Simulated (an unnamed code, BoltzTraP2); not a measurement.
**Strain and the band edges of MgTe2Pb (invented, alpha-NaFeO2 type)**

What does a small strain do to the gap and valleys of MgTe2Pb (invented, alpha-NaFeO2 type)? The cell was relaxed beforehand at this level; its volume lies 6.6 % under that of the starting entry.

Main program and level: unnamed code; DFT PBEsol, scalar-relativistic, plane waves, PAW.

## 1. The structure

Symmetry: R-3m, No. 166, trigonal system. The conventional cell has a = 4.364 Å, b = 4.364 Å, c = 21.548 Å, α = 90.00°, β = 90.00°, γ = 120.00°. Mg has 6 Te at 2.98 Å nearest. Nearest to Pb lie 6 Te at 3.21 Å. Nearest to Te lie 3 Mg at 2.98 Å and 3 Pb at 3.21 Å. Farther neighbours and most contacts between anions are not listed.

## 2. Tighter thresholds

The runs that follow take small differences, which need a base closer to rest than an ordinary relaxation gives.

Input file input.yaml:

```yaml
crystal:
  lattice:
    - [2.1821196139, 1.2598473465, 7.1827473931]
    - [-2.1821196139, 1.2598473465, 7.1827473931]
    - [0.0, -2.5196946929, 7.1827473931]
  atoms:
    - { symbol: Mg, position: [1.0, 0.0, 0.0] }
    - { symbol: Pb, position: [0.5, 0.5, 0.5] }
    - { symbol: Te, position: [0.2591042768, 0.2591042768, 0.2591042768] }
    - { symbol: Te, position: [0.7408957232, 0.7408957232, 0.7408957232] }
kpoints:
  mp_grid: { grid: [9, 9, 9] }
hamiltonian:
  xc: pbesol
scf:
  occupations: { method: fixed }
output:
  forces: true
  stress: true
  eigenvalues: true
relax:
  adjacent_minimum: "off"
  f_tol: 0.001
  max_steps: 60
  cell: { stress_tol: 0.01 }
```

Command:

```sh
$ dft run input.yaml --threads 2 --pin off --max-ram 5120MiB --backend cpu --events-out ev --progress --plain --runs-dir out
```

Numbers of over 12 decimals in the logs are rounded to 6 here.

Log:

```text
[...]
cell:  # Å, volume = 118.4782 Å³
    - [2.182120, 1.259847, 7.182747]
    - [-2.182120, 1.259847, 7.182747]
    - [0.0, -2.519695, 7.182747]
  atoms:
    - { symbol: Mg, position: [1.0, 0.0, 0.0] }
    - { symbol: Pb, position: [0.5, 0.5, 0.5] }
    - { symbol: Te, position: [0.2591042768, 0.2591042768, 0.2591042768] }
    - { symbol: Te, position: [0.7408957232, 0.7408957232, 0.7408957232] }
[key lines of the parts left out:]
SCF converged after 7 iterations
Free energy (F): -27472.350055 eV
Fermi energy:    8.869661 eV
P = ⅓ Tr σ = 0.0003 GPa (0.003 kbar)
```

Wall time 38 s (2 threads of Arm Neoverse N1, shared host); peak memory 0.57 GiB.

Little changed from the start: no atom moved by 0.005 Å and no cell edge by 0.1 %.

Numbers from this step:

```
free energy                         : -27472.3501 eV
pressure                            : 2.76e-4 GPa
energy per atom                     : -6868.0875 eV
volume per atom                     : 29.62 Å³
VBM k                               : 0.4444, 0.4444, 0.4444
CBM k                               : 0, 0, 0.4444
gap on the ground-state mesh        : 0.2625 eV
direct gap on the ground-state mesh : 1.084 eV
```

## 3. Effective masses

Central differences along 13 directions give the curvature at each extremum. Two step lengths are used, which the caption names.

input.yaml, the sections that differ from step 2:

```yaml
scf:
  occupations: { method: gaussian, width: 0.01 }
  n_extra_bands: 10
output:
  eigenvalues: true
  eigenstates:
    kpoints:
      - [0.0, 0.0, -0.5]
      - [0.002778361, -0.002778361, -0.5]
      - [0.001604087, 0.001604087, -0.503208175]
      - [0.009145358, 0.009145358, -0.490854642]
      - [0.003098859, -0.000830337, -0.502268522]
      - [0.000830337, -0.003098859, -0.497731478]
      - [0.008431343, 0.004502147, -0.493533255]
      - [-0.004502147, -0.008431343, -0.506466745]
      [... 204 more points cut here ...]
checkpoint:
  read: start.run
  write: ck
  compress: false
  write_wavefunctions: false
  write_every: 100000
# crystal, kpoints, hamiltonian: as in step 2
# relax: removed
```

Log:

```text
Warning: checkpoint.read: basis.xc_grid differs: saved 2, current 1 (points along each axis for each point of the dense box; where the key is left out runs that use forces, runs that use the stress, dielectric runs by a finite field, finite-displacement phonons, runs of phonons.displacement_patterns under a GGA or a meta-GGA, phonons by method: dfpt, dielectric runs by the response, runs on support functions, runs on [...]
[...]
--- Band table (eV; the first three rows and the last of 85) ---
  k-point 0: bands = [... 24 lower, 7.5331, 7.5331, 7.6199, 7.6199, 10.3132, 10.7175, 10.7175, 12.0211, ... 6 higher]
  k-point 1: bands = [... 24 lower, 7.3547, 7.4837, 7.5500, 8.0340, 10.2239, 10.8526, 10.9698, 12.8597, ... 6 higher]
  k-point 2: bands = [... 24 lower, 6.9969, 7.1717, 7.3059, 7.9028, 10.3812, 10.9952, 11.4417, 12.6626, ... 6 higher]
  k-point 84: bands = [... 24 lower, 7.0316, 7.3134, 7.8844, 8.5021, 10.5847, 11.0192, 11.1505, 12.0633, ... 6 higher]
[key lines of the parts left out:]
SCF converged after 3 iterations
Free energy (F): -27472.350062 eV
Fermi energy:    9.000725 eV
```

It took 45 s on 2 threads; peak memory 0.67 GiB; 89 s of CPU time.

Numbers from this step:

```yaml
gap: 0.1462 eV
least_direct_gap_at_the_extrema: 1.019 eV
```

Principal masses from central differences at 0.008 and 0.03 1/Å; none where several bands meet, where no mass tensor could be fitted or where the gap at the point is too small for a parabola. Band extrema:

```
      band               point      k1      k2       k3  valleys in the zone  degeneracy  E - E_VBM (eV)  direct gap there (eV)  m1 (m_e)  m2 (m_e)  m3 (m_e)  DOS mass of one valley (m_e)  conductivity mass (m_e)  non-parabolicity (1/eV)
conduction                   L       0       0     -0.5                    3           1          0.1462                   1.72     0.122     0.189     0.516                         0.229                    0.195                        -
conduction  (-0.75,-0.5,-0.25)  0.2463    -0.5  -0.2463                    6           1          0.2869                  2.404     0.145     0.332     0.333                         0.252                    0.232                        -
conduction    (0.01,0.21,0.21)  0.0112  0.2131   0.2131                    6           1          0.8872                  1.784     0.149     0.169     0.801                         0.272                    0.216                        -
   valence                   T    -0.5    -0.5     -0.5                    1           1               0                  1.019     0.197     0.381     0.381                         0.306                    0.291                        -
```

The refined gap is 0.146 eV, 116 meV under the value on the ground-state mesh, which misses an extremum. Spin–orbit coupling is left out, and with these heavy atoms it can move the edges and change the masses.

## 4. Strained cell: uniform, +0.5 %

Uniform scaling of the cell gives the volume potentials and the stiffness against it.

The cell differs from the one that the last finished run ended in (a 7.612 → 7.650 Å, b 7.612 → 7.650 Å, c 7.612 → 7.650 Å).

Input file input.yaml:

```yaml
crystal:
  lattice:
    - [2.1930302119, 1.2661465832, 7.2186611301]
    - [-2.1930302119, 1.2661465832, 7.2186611301]
    - [0.0, -2.5322931664, 7.2186611301]
  atoms:
    - { symbol: Mg, position: [1.0, 0.0, 0.0] }
    - { symbol: Pb, position: [0.5, 0.5, 0.5] }
    - { symbol: Te, position: [0.2591042768, 0.2591042768, 0.2591042768] }
    - { symbol: Te, position: [0.7408957232, 0.7408957232, 0.7408957232] }
kpoints:
  mp_grid: { grid: [9, 9, 9] }
hamiltonian:
  xc: pbesol
scf:
  occupations: { method: gaussian, width: 0.01 }
  n_extra_bands: 7
output:
  forces: true
  stress: true
  eigenvalues: true
  eigenstates:
    kpoints:
      - [0.0, 0.0, 0.5]
      - [0.0, 0.5, 0.0]
      - [0.5, 0.0, 0.0]
      - [-0.246274583, 0.5, 0.246288172]
      - [-0.246274583, 0.246288172, 0.5]
      - [0.5, -0.246274583, 0.246288172]
      - [0.5, 0.5, 0.5]
  write_potential: true
  volumetric_format: npy
relax:
  adjacent_minimum: "off"
  f_tol: 0.002
  max_steps: 30
```

Log:

```text
[...]
--- Relaxed structure (3 steps of the walk, 3 accepted, 0 SCFs on fresh bases) ---
  F+E_penalty+E_count = -27472.34617728 eV   max|allowed force component| = 8.205e-6 eV/Å
  atoms:
    - { symbol: Mg, position: [1.0, 1.1102230246251565e-16, -5.551115123125783e-17] }
    - { symbol: Pb, position: [0.500000, 0.500000, 0.500000] }
    - { symbol: Te, position: [0.259031, 0.259031, 0.259031] }
    - { symbol: Te, position: [0.740969, 0.740969, 0.740969] }
[key lines of the parts left out:]
SCF converged after 4 iterations
Free energy (F): -27472.346177 eV
Fermi energy:    8.779627 eV
P = ⅓ Tr σ = -0.6859 GPa (-6.859 kbar)
```

Wall time 60 s (2 threads); peak memory 0.57 GiB; 2 min of CPU time.

Hardly anything moved in the relaxation; the energy changed by under 0.2 meV an atom.

From the run's Fermi level; bands 1 to 28 are filled. Levels at the listed points:

```
     k1       k2      k3  band 26 (eV)  band 27 (eV)  band 28 (eV)  band 29 (eV)  band 30 (eV)  band 31 (eV)
      0        0     0.5        -2.449        -2.302        -1.635        0.0814         2.794         2.965
      0      0.5       0        -2.449        -2.302        -1.635        0.0814         2.794         2.965
    0.5        0       0        -2.449        -2.302        -1.635        0.0814         2.794         2.965
-0.2463      0.5  0.2463        -2.576         -2.22        -2.154        0.2201         2.715         3.015
-0.2463   0.2463     0.5        -2.576         -2.22        -2.154        0.2201         2.715         3.015
    0.5  -0.2463  0.2463        -2.576         -2.22        -2.154        0.2201         2.715         3.015
    0.5      0.5     0.5         -1.12         -1.12       -0.1085        0.9122         2.044         2.044
```

The pressure is -0.69 GPa.

## 5. Strained cell: uniform, -0.5 %

The same strain reversed: the difference of the two runs gives the linear term.

The cell differs from the one that the last finished run ended in (a 7.650 → 7.574 Å, b 7.650 → 7.574 Å, c 7.650 → 7.574 Å).

Edit input.yaml of step 4 so:

```diff
@@ -2,5 +2,5 @@
   lattice:
-    - [2.1930302119, 1.2661465832, 7.2186611301]
-    - [-2.1930302119, 1.2661465832, 7.2186611301]
-    - [0.0, -2.5322931664, 7.2186611301]
+    - [2.1712090158, 1.2535481098, 7.1468336561]
+    - [-2.1712090158, 1.2535481098, 7.1468336561]
+    - [0.0, -2.5070962195, 7.1468336561]
   atoms:
```

Log:

```text
[...]
Crystal: 4 atoms, lattice volume = 116.710 Å³
Basis set: ecut = 420 eV, 2297 PW (Γ), FFT grids on a1−a2, a2, −a2+a3, exchange–correlation on 60×108×60 points (8 copies of the dense FFT grid, shifted against one another)
Bands: 35, of which v1, the nominal top of the filled ones, is band 28 counted from 1 (27 counted from 0)
Symmetry: 12 space group operations
[...]
--- Relaxed structure (3 steps of the walk, 3 accepted, 0 SCFs on fresh bases) ---
  F+E_penalty+E_count = -27472.34604195 eV   max|allowed force component| = 1.072e-6 eV/Å
  atoms:
    - { symbol: Mg, position: [1.0, 5.551115123125783e-17, 0.0] }
    - { symbol: Pb, position: [0.5, 0.5, 0.5] }
    - { symbol: Te, position: [0.259192, 0.259192, 0.259192] }
    - { symbol: Te, position: [0.740808, 0.740808, 0.740808] }
[key lines of the parts left out:]
SCF converged after 4 iterations
Free energy (F): -27472.346042 eV
Fermi energy:    9.226792 eV
P = ⅓ Tr σ = 0.7362 GPa (7.362 kbar)
```

The job ended after 54 s (2 threads; peak memory 0.58 GiB).

Hardly anything moved in the relaxation; the energy changed by under 0.2 meV an atom.

From the run's Fermi level; bands 1 to 28 are filled. Levels at the listed points:

```
     k1       k2      k3  band 26 (eV)  band 27 (eV)  band 28 (eV)  band 29 (eV)  band 30 (eV)  band 31 (eV)
      0        0     0.5        -2.561        -2.414        -1.686        0.0365         2.825         3.011
      0      0.5       0        -2.561        -2.414        -1.686        0.0365         2.825         3.011
    0.5        0       0        -2.561        -2.414        -1.686        0.0365         2.825         3.011
-0.2463      0.5  0.2463        -2.696        -2.305        -2.254        0.1794         2.738         3.048
-0.2463   0.2463     0.5        -2.696        -2.305        -2.254        0.1794         2.738         3.048
    0.5  -0.2463  0.2463        -2.696        -2.305        -2.254        0.1794         2.738         3.048
    0.5      0.5     0.5        -1.173        -1.173        -0.063        0.9531          2.04          2.04
```

The pressure is 0.74 GPa.

## 6. Strained cell: along x, +0.5 %

A stretch along x gives the potentials and stresses for that axis.

The cell differs from the one that the last finished run ended in (a 7.574 → 7.615 Å, b 7.574 → 7.615 Å, c 7.574 → 7.612 Å).

Edit input.yaml of step 5 so:

```diff
@@ -2,5 +2,5 @@
   lattice:
-    - [2.1712090158, 1.2535481098, 7.1468336561]
-    - [-2.1712090158, 1.2535481098, 7.1468336561]
-    - [0.0, -2.5070962195, 7.1468336561]
+    - [2.1930302119, 1.2598473465, 7.1827473931]
+    - [-2.1930302119, 1.2598473465, 7.1827473931]
+    - [0.0, -2.5196946929, 7.1827473931]
   atoms:
```

Log:

```text
[...]
Crystal: 4 atoms, lattice volume = 119.071 Å³
Basis set: ecut = 420 eV, 2357 PW (Γ), FFT grids on a1−a2, a2, −a2+a3, exchange–correlation on 60×108×60 points (8 copies of the dense FFT grid, shifted against one another)
Bands: 35, of which v1, the nominal top of the filled ones, is band 28 counted from 1 (27 counted from 0)
Symmetry: 4 space group operations
[...]
--- Relaxed structure (2 steps of the walk, 2 accepted, 0 SCFs on fresh bases) ---
  F+E_penalty+E_count = -27472.34934272 eV   max|allowed force component| = 1.992e-3 eV/Å
  atoms:
    - { symbol: Mg, position: [1.0, -5.551115123125783e-17, 0.0] }
    - { symbol: Pb, position: [0.500000, 0.500000, 0.500000] }
    - { symbol: Te, position: [0.258716, 0.258716, 0.259766] }
    - { symbol: Te, position: [0.741284, 0.741284, 0.740234] }
[key lines of the parts left out:]
SCF converged after 5 iterations
Free energy (F): -27472.349343 eV
Fermi energy:    8.916262 eV
P = ⅓ Tr σ = -0.2302 GPa (-2.302 kbar)
```

Wall time 93 s (2 threads); peak memory 0.83 GiB; 3.1 min of CPU time.

Hardly anything moved in the relaxation; the energy changed by under 0.2 meV an atom.

From the run's Fermi level; bands 1 to 28 are filled. Levels at the listed points:

```
     k1       k2      k3  band 26 (eV)  band 27 (eV)  band 28 (eV)  band 29 (eV)  band 30 (eV)  band 31 (eV)
      0        0     0.5        -2.506        -2.356        -1.653        0.0555         2.804         2.985
      0      0.5       0        -2.472        -2.324        -1.631        0.0852         2.829         3.017
    0.5        0       0        -2.472        -2.324        -1.631        0.0852         2.829         3.017
-0.2463      0.5  0.2463        -2.597        -2.237        -2.168        0.2214         2.742         3.024
-0.2463   0.2463     0.5        -2.599        -2.232        -2.168         0.225         2.756         3.053
    0.5  -0.2463  0.2463        -2.597        -2.237        -2.168        0.2214         2.742         3.024
    0.5      0.5     0.5        -1.141        -1.128       -0.0846        0.9259         2.034         2.059
```

## 7. Strained cell: along x, -0.5 %

The opposite sign, so that central differences cancel the even orders.

The cell differs from the one that the last finished run ended in (γ 33.5 → 33.2°; other edges change by under 0.2 %).

Edit input.yaml of step 6 so:

```diff
@@ -2,4 +2,4 @@
   lattice:
-    - [2.1930302119, 1.2598473465, 7.1827473931]
-    - [-2.1930302119, 1.2598473465, 7.1827473931]
+    - [2.1712090158, 1.2598473465, 7.1827473931]
+    - [-2.1712090158, 1.2598473465, 7.1827473931]
     - [0.0, -2.5196946929, 7.1827473931]
```

Log:

```text
[...]
Crystal: 4 atoms, lattice volume = 117.886 Å³
Basis set: ecut = 420 eV, 2325 PW (Γ), FFT grids on a1−a2, a2, −a2+a3, exchange–correlation on 60×108×60 points (8 copies of the dense FFT grid, shifted against one another)
Bands: 35, of which v1, the nominal top of the filled ones, is band 28 counted from 1 (27 counted from 0)
Symmetry: 4 space group operations
[...]
--- Relaxed structure (3 steps of the walk, 3 accepted, 0 SCFs on fresh bases) ---
  F+E_penalty+E_count = -27472.34934615 eV   max|allowed force component| = 3.318e-4 eV/Å
  atoms:
    - { symbol: Mg, position: [1.000000, 0.0, 0.0] }
    - { symbol: Pb, position: [0.500000, 0.500000, 0.500000] }
    - { symbol: Te, position: [0.259452, 0.259452, 0.258509] }
    - { symbol: Te, position: [0.740548, 0.740548, 0.741491] }
[key lines of the parts left out:]
SCF converged after 4 iterations
Free energy (F): -27472.349346 eV
Fermi energy:    9.072313 eV
P = ⅓ Tr σ = 0.2384 GPa (2.384 kbar)
```

It took 2.2 min on 2 threads; peak memory 0.83 GiB; 4.4 min of CPU time.

No atom moved by 0.005 Å in the relaxation.

From the run's Fermi level; bands 1 to 28 are filled. Levels at the listed points:

```
     k1       k2      k3  band 26 (eV)  band 27 (eV)  band 28 (eV)  band 29 (eV)  band 30 (eV)  band 31 (eV)
      0        0     0.5         -2.49        -2.343        -1.655         0.078         2.831         3.006
      0      0.5       0        -2.525        -2.377        -1.676        0.0478         2.804         2.974
    0.5        0       0        -2.525        -2.377        -1.676        0.0478         2.804         2.974
-0.2463      0.5  0.2463         -2.66        -2.273        -2.226        0.1925         2.726         3.055
-0.2463   0.2463     0.5        -2.658        -2.281        -2.224        0.1892         2.713         3.025
    0.5  -0.2463  0.2463         -2.66        -2.273        -2.226        0.1925         2.726         3.055
    0.5      0.5     0.5        -1.151        -1.136       -0.0751        0.9528          2.04         2.066
```

## 8. Strained cell: along z, +0.5 %

A stretch along z gives the potentials and stresses for that axis.

The cell differs from the one that the last finished run ended in (a 7.609 → 7.646 Å, b 7.609 → 7.646 Å, c 7.612 → 7.646 Å).

Edit input.yaml of step 7 so:

```diff
@@ -2,5 +2,5 @@
   lattice:
-    - [2.1712090158, 1.2598473465, 7.1827473931]
-    - [-2.1712090158, 1.2598473465, 7.1827473931]
-    - [0.0, -2.5196946929, 7.1827473931]
+    - [2.1821196139, 1.2598473465, 7.2186611301]
+    - [-2.1821196139, 1.2598473465, 7.2186611301]
+    - [0.0, -2.5196946929, 7.2186611301]
   atoms:
```

Log:

```text
[...]
Crystal: 4 atoms, lattice volume = 119.071 Å³
Basis set: ecut = 420 eV, 2353 PW (Γ), FFT grids on a1−a2, a2, −a2+a3, exchange–correlation on 60×108×60 points (8 copies of the dense FFT grid, shifted against one another)
Bands: 35, of which v1, the nominal top of the filled ones, is band 28 counted from 1 (27 counted from 0)
Symmetry: 12 space group operations
[...]
--- Relaxed structure (2 steps of the walk, 2 accepted, 0 SCFs on fresh bases) ---
  F+E_penalty+E_count = -27472.34939890 eV   max|allowed force component| = 1.908e-3 eV/Å
  atoms:
    - { symbol: Mg, position: [1.0, 5.551115123125783e-17, 0.0] }
    - { symbol: Pb, position: [0.5, 0.5, 0.5] }
    - { symbol: Te, position: [0.2591042768, 0.2591042768, 0.259104] }
    - { symbol: Te, position: [0.740896, 0.740896, 0.740896] }
[key lines of the parts left out:]
SCF converged after 3 iterations
Free energy (F): -27472.349399 eV
Fermi energy:    8.929175 eV
P = ⅓ Tr σ = -0.2391 GPa (-2.391 kbar)
```

Elapsed: 38 s, on 2 threads; peak memory 0.58 GiB.

From the run's Fermi level; bands 1 to 28 are filled. Levels at the listed points:

```
     k1       k2      k3  band 26 (eV)  band 27 (eV)  band 28 (eV)  band 29 (eV)  band 30 (eV)  band 31 (eV)
      0        0     0.5        -2.474        -2.328        -1.662        0.0688         2.791         2.948
      0      0.5       0        -2.474        -2.328        -1.662        0.0688         2.791         2.948
    0.5        0       0        -2.474        -2.328        -1.662        0.0688         2.791         2.948
-0.2463      0.5  0.2463        -2.632        -2.256        -2.205        0.1941         2.695         3.031
-0.2463   0.2463     0.5        -2.632        -2.256        -2.205        0.1941         2.695         3.031
    0.5  -0.2463  0.2463        -2.632        -2.256        -2.205        0.1941         2.695         3.031
    0.5      0.5     0.5        -1.124        -1.124       -0.0952        0.9433         2.056         2.056
```

[end of part 1 of 2]

[Launcher and loader lines and one remark on files are left out of these logs.]

[Logs are printed without paths, hosts, clocks, repeated set-up lines and the standing remarks that a program may print on its own settings, such as how far it seeks lower states.]

[Hosts, paths, dates, database ids (printed as entryN), source tags and the programs' standing remarks are cut or masked in the printed files.]
